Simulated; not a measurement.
Computed results, one entry a study.

```xyz
8
Lattice="4.838 0.000 0.000 0.000 4.838 0.000 0.000 0.000 9.302" Properties=species:S:1:pos:R:3 pbc="T T T" subject="A hypothetical structure for ZnSnPb2" method="DFT, PBE, plane-wave PAW, files of the set soft_1, scalar-relativistic, no spin, cell and ions relaxed at zero pressure; PAW set soft_1 (and 1 further level or step)" program="unnamed code" settings_of_one_run="cutoff 420 eV, 6×6×3 k-mesh, Fermi-Dirac occupations, smearing width 0.05 eV, PAW set soft 1" cost="2 runs, 44 s in all on 4 threads of INTEL XEON PLATINUM 8581C at 2.30GHz (Emerald Rapids), shared host (the runs of this entry)" notes="Bands cross the Fermi level, so it is a metal or semimetal at this level. Spin-orbit coupling is left out, which can matter for elements this heavy." space_group_relaxed="P4/nmm" conventional_cell="a = 4.838, b = 4.838, c = 9.302 Å; α = 90.0°, β = 90.0°, γ = 90.0°" volume_per_atom="27.22 Å³ (guess 25.01)"
Pb    2.419    0.000    6.708
Pb    0.000    2.419    2.594
Pb    0.000    0.000    0.000
Pb    2.419    2.419    0.000
Sn    2.419    0.000    2.725
Sn    0.000    2.419    6.577
Zn    0.000    0.000    4.651
Zn    2.419    2.419    4.651
```

```xyz
8
Lattice="2.039 1.177 9.359 -2.039 1.177 9.359 0.000 -2.354 9.359" Properties=species:S:1:pos:R:3 pbc="T T T" subject="LiCa4N3, from a guessed structure to a relaxed one" method="DFT, PBE, plane-wave PAW, files of the set soft_1, scalar-relativistic, no spin, cell and ions relaxed at zero pressure; PAW set soft_1 (and 1 further level or step)" program="unnamed code" settings_of_one_run="cutoff 420 eV, 7×7×7 k-mesh, Fermi-Dirac occupations, smearing width 0.05 eV, PAW set soft 1" cost="2 runs, 37 s in all on 4 threads of INTEL XEON PLATINUM 8581C at 2.30GHz (Emerald Rapids), shared host (the runs of this entry)" space_group_relaxed="R-3m" conventional_cell="a = 4.078, b = 4.078, c = 28.078 Å; α = 90.0°, β = 90.0°, γ = 120.0°" volume_per_atom="16.85 Å³ (guess 23.73)"
Ca    0.000    0.000   19.799
Ca    0.000    0.000    8.279
Ca    0.000    0.000   24.654
Ca    0.000    0.000    3.424
N     0.000    0.000    0.000
N     0.000    0.000   22.172
N     0.000    0.000    5.905
Li    0.000    0.000   14.039
```

[Logs are printed without paths, hosts, clocks, repeated set-up lines and the standing remarks that a program may print on its own settings, such as how far it seeks lower states.]

[Hosts, paths, dates, database ids (printed as entryN), source tags and the programs' standing remarks are cut or masked in the printed files.]
